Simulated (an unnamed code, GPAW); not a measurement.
# Cutoff, mesh and smearing for a 6-layer slab of K(110)

Wanted: a convergence study on the slab a 6-layer slab of K(110).

Program: GPAW 26.7.0 and the unnamed code. Level of theory: unnamed-code plane waves; slab in vacuum with a dipole correction, relaxation, in the first sound run; inputs show where later runs differ. Results are calculated unless marked as measured.

Report form: the programs' logs are mostly left out.

### 1. The starting structure

The cell holds 6 atoms: 6 K. Its edges and angles: a = 4.529 Å, b = 4.529 Å, c = 36.491 Å, α = 90.0°, β = 90.0°, γ = 70.5°. Vacuum lies along c.

### 2. Relaxing the atoms

Forces are removed first; all later runs use this geometry. The lowest 3 atoms are held at bulk positions and keep their forces.

input.yaml reads:

```yaml
crystal:
  lattice:
    - [3.6981684656, -2.615, 0.0]
    - [3.6981684656, 2.615, 0.0]
    - [0.0, 0.0, 36.490842328]
  atoms:
    - { symbol: K, position: [0.0, 0.0, 0.2466372225] }
    - { symbol: K, position: [0.5, 0.5, 0.3479823335] }
    - { symbol: K, position: [0.0, 0.0, 0.4493274445] }
    - { symbol: K, position: [0.5, 0.5, 0.5506725555] }
    - { symbol: K, position: [0.0, 0.0, 0.6520176665] }
    - { symbol: K, position: [0.5, 0.5, 0.7533627775] }
kpoints:
  mp_grid: { grid: [8, 8, 1] }
hamiltonian:
  xc: pbe
scf:
  occupations: { method: fermi_dirac, width: 0.1 }
efield:
  axis: 3
  dipole_correction: true
  ramp_width: 0.05
relax:
  f_tol: 0.02
  max_steps: 60
  constraints: [{ sites: [0, 1, 2] }]
output:
  write_potential: true
  write_density: true
  volumetric_format: npy
```

Started as:

```
$ dft run input.yaml --threads 4 --pin off --max-ram 8192MiB --backend cpu --events-out ev --progress --plain --runs-dir out
```

Run time: 32 s. Hardware: 4 threads of Arm Neoverse N1, shared host; peak memory 1.1 GiB.

Hardly anything moved in the relaxation; the energy changed by under 0.2 meV an atom.

Numbers from this step:

```
free energy             : -9226.5125 eV
smearing term TS        : 0.1678 eV
symmetry operations     : 4
upper work function     : 2.396 eV
lower work function     : 2.396 eV
dipole along the normal : -1.67e-6 e·Å
dipole field            : -4.29e-7 V/Å
vacuum level above      : 2.647 eV
vacuum level below      : 2.647 eV
```

The electrostatic potential energy of an electron (with the applied field's), less the Fermi level, planar mean by z:

z (Å), electrostatic potential energy of an electron (with the applied field's), less the Fermi level, planar mean (eV) and a bar from the least value:
```
        0       2.40 ##############################
        1       2.40 ##############################
        2       2.40 ##############################
        3       2.40 ##############################
        4       2.39 ##############################
        5       2.37 ##############################
        6       2.28 ##############################
        7       1.86 ############################
        8       0.20 #####################
        9      -4.85 
       10       0.55 ######################
       11       1.77 ###########################
       12      -1.17 ###############
       13      -3.97 ####
       14       1.34 ##########################
       15       1.48 ##########################
       16      -3.39 ######
       17      -1.87 ############
       18       1.71 ###########################
       19       0.84 ########################
       20      -4.71 #
       21       0.13 #####################
       22       1.80 ############################
       23      -0.50 ##################
       24      -4.38 ##
       25       1.11 #########################
       26       1.63 ###########################
       27      -2.76 #########
       28      -2.82 ########
       29       1.33 ##########################
       30       2.14 #############################
       31       2.34 ##############################
       32       2.39 ##############################
       33       2.39 ##############################
       34       2.40 ##############################
       35       2.40 ##############################
       36       2.40 ##############################
```

The valence density, planar mean oscillates, so the rows of the table below give means over windows of 3.65 Å about each position, cut where the curve ends. Its maxima inside the range that stand out by 2 % of the span (Å: e/Å³): 9.0: 0.370, 12.7: 0.371, 16.3: 0.369, 20.1: 0.369, 23.8: 0.371, 27.4: 0.370. Its minima: 10.9: 0.0171, 14.6: 0.0171, 18.2: 0.0171, 21.9: 0.0171, 25.5: 0.0171.

The valence density, planar mean by z; means over each step:

```tsv
z (Å)	valence density, planar mean (e/Å³)
1.82	6.3e-6
5.47	0.00170
9.12	0.126
12.77	0.127
16.42	0.127
20.07	0.127
23.72	0.127
27.37	0.126
31.02	0.00168
34.67	6.5e-6
```

The atoms hardly moved: the energy changed by under 0.1 meV.

### 3. The slab's potential

With the geometry fixed, the planar mean of the potential gives the vacuum level on each side.

This step: GPAW, PAW setups; slab in vacuum (GPAW 26.7.0).

run.py reads:

```python
import json
import numpy as np
from ase import Atoms
from gpaw import GPAW, PW

slab = Atoms(
    ['K', 'K', 'K', 'K', 'K', 'K'],
    positions=[
        [0.00000, 0.00000, 9.00000],
        [3.69817, 0.00000, 12.69817],
        [0.00000, 0.00000, 16.39634],
        [3.69817, 0.00000, 20.09451],
        [0.00000, 0.00000, 23.79267],
        [3.69817, 0.00000, 27.49084]],
    cell=[[3.69817, -2.615, 0.0], [3.69817, 2.615, 0.0], [0.0, 0.0, 36.49084]],
    pbc=[True, True, False])

slab.calc = GPAW(mode=PW(400), xc='PBE', kpts={'size': (8, 8, 1), 'gamma': True},
                 occupations={'name': 'fermi-dirac', 'width': 0.1}, nbands='160%',
                 convergence={'density': 1e-05}, maxiter=200,
                 poissonsolver={'dipolelayer': 'xy'},
                 symmetry={'tolerance': 1e-3}, txt='slab.txt')
result = {}
energy = slab.get_potential_energy()
fermi = slab.calc.get_fermi_level()
v = slab.calc.get_electrostatic_potential().mean((0, 1)) - fermi
n = slab.calc.get_pseudo_density().mean((0, 1))
L = slab.cell[2, 2]
z = np.arange(len(v)) * L / len(v)
low, high = slab.positions[:, 2].min(), slab.positions[:, 2].max()
below, above = np.interp([low - 6.8, high + 6.8], z, v)
slopes = [np.interp(x, z, np.gradient(v, z)) for x in (low - 6.8, high + 6.8)]
eps = np.array([[slab.calc.get_eigenvalues(k, s) for k in range(len(slab.calc.get_ibz_k_points()))]
                for s in range(slab.calc.get_number_of_spins())]) - fermi
top, bottom = eps[eps < 0].max(), eps[eps > 0].min()
dipole = slab.get_dipole_moment()[2]
print(f'energy {energy:.4f} eV, Fermi level {fermi:.4f} eV, dipole {dipole:.5f} e A')
print(f'potential 6.8 A off the faces, from the Fermi level: lower {below:.4f} eV, upper {above:.4f} eV')
print(f'slope of the potential there: lower {slopes[0]:.5f}, upper {slopes[1]:.5f} eV/A')
print(f'nearest levels on the mesh: {top:.4f} and {bottom:.4f} eV')
print('magnetic moment', round(slab.get_magnetic_moment(), 3))
result.update(energy=energy, fermi=fermi, dipole=dipole, below=below, above=above, slopes=slopes, edges=[top, bottom],
              z=z.tolist(), v=v.tolist(), n=n.tolist(), positions=slab.positions.tolist(),
              forces=slab.get_forces(apply_constraint=False).tolist(), moments=slab.get_magnetic_moments().tolist())
json.dump(result, open('result.json', 'w'))
```

Started as:

```
$ OMP_NUM_THREADS=1 OPENBLAS_NUM_THREADS=1 python run.py
```

Numbers from this step:

```yaml
dipole_along_the_normal: -1.53e-5 e·Å
levels_nearest_the_fermi_level_on_the_mesh: -0.003138, 0.01426 eV from the Fermi level
upper_work_function: 2.398 eV
lower_work_function: 2.398 eV
```

The electrostatic potential energy of an electron (without an applied field's), less the Fermi level, planar mean oscillates, so the rows of the table below give means over windows of 3.7 Å about each position, cut where the curve ends. Its maxima inside the range that stand out by 2 % of the span (Å: eV): 10.8: 1.82, 14.5: 1.81, 18.2: 1.82, 22.0: 1.81, 25.6: 1.82. Its minima: 9.0: -7.70, 12.6: -7.43, 16.5: -7.45, 20.1: -7.61, 23.8: -7.62, 27.5: -7.70.

The electrostatic potential energy of an electron (without an applied field's), less the Fermi level, planar mean by z; means over each step:

z (Å), electrostatic potential energy of an electron (without an applied field's), less the Fermi level, planar mean (eV) and a bar from the least value:
```
     1.85       2.40 ##############################
     5.55       2.22 #############################
     9.25      -1.21 
    12.95      -1.10 #
    16.65      -1.10 #
    20.35      -1.10 #
    24.05      -1.10 #
    27.75      -1.22 
    31.45       2.32 #############################
    35.15       2.40 ##############################
```

Table of pseudo valence density, planar mean by z:

z (Å), pseudo valence density, planar mean (e/Å³) and a bar:
```
        3      0.000 
        4      0.000 
        5      0.000 
        6      0.002 
        7      0.006 
        8      0.043 ###
        9      0.398 ##############################
       10      0.045 ###
       11      0.017 #
       12      0.119 #########
       13      0.302 #######################
       14      0.023 ##
       15      0.020 ##
       16      0.253 ###################
       17      0.156 ############
       18      0.018 #
       19      0.035 ###
       20      0.389 #############################
       21      0.062 #####
       22      0.017 #
       23      0.089 #######
       24      0.349 ##########################
       25      0.026 ##
       26      0.019 #
       27      0.207 ################
       28      0.197 ###############
       29      0.011 #
       30      0.003 
       31      0.001 
       32      0.000 
       33      0.000
```

The potential is flat to 3.5e-4 eV/Å where it is read, so the vacuum is wide enough. The geometry is the other program's minimum; here the largest force on a free atom is 0.0087 eV/Å.

### 4. Cutoff 200

The cutoff limits how sharply the smooth valence waves can vary, which tells mostly near the atoms.

Changes to run.py since step 3:

```diff
@@ -17,3 +17,3 @@
 
-slab.calc = GPAW(mode=PW(400), xc='PBE', kpts={'size': (8, 8, 1), 'gamma': True},
+slab.calc = GPAW(mode=PW(200), xc='PBE', kpts={'size': (8, 8, 1), 'gamma': True},
                  occupations={'name': 'fermi-dirac', 'width': 0.1}, nbands='160%',
```

The run finished. A setting was moved off its sound value on purpose, so it serves as a test and not as the result.

The fault put into the input: a cutoff under that of the base run: the energy of the cell lies 3.5 eV from the base value (ecut = 200).

Side by side:

```tsv
quantity	this run	sound run	difference
upper work function (eV)	2.3945	2.3978	-0.00333
lower work function (eV)	2.3946	2.3975	-0.00288
```

### 5. Cutoff 300

Changes to run.py since step 4:

```diff
@@ -17,3 +17,3 @@
 
-slab.calc = GPAW(mode=PW(200), xc='PBE', kpts={'size': (8, 8, 1), 'gamma': True},
+slab.calc = GPAW(mode=PW(300), xc='PBE', kpts={'size': (8, 8, 1), 'gamma': True},
                  occupations={'name': 'fermi-dirac', 'width': 0.1}, nbands='160%',
```

The run finished. A setting was moved off its sound value on purpose, so it serves as a test and not as the result.

The fault put into the input: a cutoff under that of the base run: the energy of the cell lies 1.4 eV from the base value (ecut = 300).

The two runs compared:

```tsv
quantity	this run	sound run	difference
upper work function (eV)	2.4005	2.3978	0.00264
lower work function (eV)	2.4005	2.3975	0.00302
```

### 6. Cutoff 700: ecut = 700

Changes to run.py since step 5:

```diff
@@ -17,3 +17,3 @@
 
-slab.calc = GPAW(mode=PW(300), xc='PBE', kpts={'size': (8, 8, 1), 'gamma': True},
+slab.calc = GPAW(mode=PW(700), xc='PBE', kpts={'size': (8, 8, 1), 'gamma': True},
                  occupations={'name': 'fermi-dirac', 'width': 0.1}, nbands='160%',
```

Numbers from this step:

| Quantity | Value |
| --- | --- |
| dipole along the normal | 2.24e-5 e·Å |
| levels nearest the Fermi level on the mesh | -0.003195, 0.01423 eV from the Fermi level |
| upper work function | 2.396 eV |
| lower work function | 2.396 eV |

The electrostatic potential energy of an electron (without an applied field's), less the Fermi level, planar mean by z:

z (Å), electrostatic potential energy of an electron (without an applied field's), less the Fermi level, planar mean (eV) and a bar from the least value:
```
        0       2.40 ##############################
        1       2.40 ##############################
        2       2.40 ##############################
        3       2.40 ##############################
        4       2.39 ##############################
        5       2.37 ##############################
        6       2.28 ##############################
        7       1.86 ############################
        8       0.20 #######################
        9      -7.57 
       10       0.58 #########################
       11       1.78 ############################
       12      -1.02 ####################
       13      -5.25 #######
       14       1.34 ###########################
       15       1.49 ###########################
       16      -4.08 ##########
       17      -1.78 #################
       18       1.72 ############################
       19       0.85 #########################
       20      -7.21 #
       21       0.15 #######################
       22       1.80 ############################
       23      -0.40 ######################
       24      -6.34 ####
       25       1.11 ##########################
       26       1.63 ############################
       27      -2.99 ##############
       28      -2.96 ##############
       29       1.34 ###########################
       30       2.14 #############################
       31       2.34 ##############################
       32       2.39 ##############################
       33       2.39 ##############################
       34       2.40 ##############################
       35       2.40 ##############################
       36       2.40 ##############################
```

The pseudo valence density, planar mean by z:

z (Å), pseudo valence density, planar mean (e/Å³) and a bar:
```
        3      0.000 
        4      0.000 
        5      0.000 
        6      0.002 
        7      0.006 
        8      0.041 ###
        9      0.399 ##############################
       10      0.046 ###
       11      0.017 #
       12      0.117 #########
       13      0.301 #######################
       14      0.023 ##
       15      0.020 ##
       16      0.252 ###################
       17      0.154 ############
       18      0.018 #
       19      0.035 ###
       20      0.388 #############################
       21      0.059 ####
       22      0.017 #
       23      0.087 #######
       24      0.347 ##########################
       25      0.027 ##
       26      0.019 #
       27      0.206 ################
       28      0.196 ###############
       29      0.011 #
       30      0.003 
       31      0.001 
       32      0.000 
       33      0.000
```

The upper face's work function is 2.396 eV, against 2.398 eV in the first plane-wave PBE run at this geometry.

### 7. K mesh 3×3

The mesh in the plane samples the bands: a metal's Fermi level needs it dense, and band edges must lie on it.

Changes to run.py since step 6:

```diff
@@ -17,3 +17,3 @@
 
-slab.calc = GPAW(mode=PW(700), xc='PBE', kpts={'size': (8, 8, 1), 'gamma': True},
+slab.calc = GPAW(mode=PW(400), xc='PBE', kpts={'size': (3, 3, 1), 'gamma': True},
                  occupations={'name': 'fermi-dirac', 'width': 0.1}, nbands='160%',
```

The run finished with changed settings (kpts = [3, 3]); it serves as a test.

Side by side:

```tsv
quantity	this run	sound run	difference
upper work function (eV)	2.4058	2.3978	0.00791
lower work function (eV)	2.4060	2.3975	0.00848
```

### 8. K mesh 5×5

Changes to run.py since step 7:

```diff
@@ -17,3 +17,3 @@
 
-slab.calc = GPAW(mode=PW(400), xc='PBE', kpts={'size': (3, 3, 1), 'gamma': True},
+slab.calc = GPAW(mode=PW(400), xc='PBE', kpts={'size': (5, 5, 1), 'gamma': True},
                  occupations={'name': 'fermi-dirac', 'width': 0.1}, nbands='160%',
```

The run finished with changed settings (kpts = [5, 5]); it serves as a test.

The two runs compared:

```tsv
quantity	this run	sound run	difference
upper work function (eV)	2.3961	2.3978	-0.00173
lower work function (eV)	2.3960	2.3975	-0.00146
```

### 9. K mesh 12×12: kpts = [12, 12]

Changes to run.py since step 8:

```diff
@@ -17,3 +17,3 @@
 
-slab.calc = GPAW(mode=PW(400), xc='PBE', kpts={'size': (5, 5, 1), 'gamma': True},
+slab.calc = GPAW(mode=PW(400), xc='PBE', kpts={'size': (12, 12, 1), 'gamma': True},
                  occupations={'name': 'fermi-dirac', 'width': 0.1}, nbands='160%',
```

This step gave:

```yaml
dipole_along_the_normal: 1.04e-5 e·Å
levels_nearest_the_fermi_level_on_the_mesh: -0.002784, 0.005593 eV from the Fermi level
upper_work_function: 2.393 eV
lower_work_function: 2.393 eV
```

Table of electrostatic potential energy of an electron (without an applied field's), less the Fermi level, planar mean by z:

z (Å), electrostatic potential energy of an electron (without an applied field's), less the Fermi level, planar mean (eV) and a bar from the least value:
```
        0       2.39 ##############################
        1       2.39 ##############################
        2       2.39 ##############################
        3       2.39 ##############################
        4       2.39 ##############################
        5       2.37 ##############################
        6       2.27 ##############################
        7       1.86 ############################
        8       0.22 #######################
        9      -7.55 
       10       0.59 #########################
       11       1.79 ############################
       12      -1.10 ###################
       13      -5.27 #######
       14       1.34 ###########################
       15       1.48 ###########################
       16      -4.09 ##########
       17      -1.77 #################
       18       1.72 ############################
       19       0.86 #########################
       20      -7.07 #
       21       0.17 #######################
       22       1.81 ############################
       23      -0.41 ######################
       24      -6.39 ###
       25       1.13 ##########################
       26       1.64 ############################
       27      -2.94 ##############
       28      -3.03 ##############
       29       1.34 ###########################
       30       2.14 #############################
       31       2.34 ##############################
       32       2.38 ##############################
       33       2.39 ##############################
       34       2.39 ##############################
       35       2.39 ##############################
       36       2.39 ##############################
```

The upper face's work function is 2.393 eV, against 2.398 eV in the first plane-wave PBE run at this geometry.

(Continued in part 2 of 2.)

[Logs are printed without paths, hosts, clocks, repeated set-up lines and the standing remarks that a program may print on its own settings, such as how far it seeks lower states.]

[Hosts, paths, dates, database ids (printed as entryN), source tags and the programs' standing remarks are cut or masked in the printed files.]
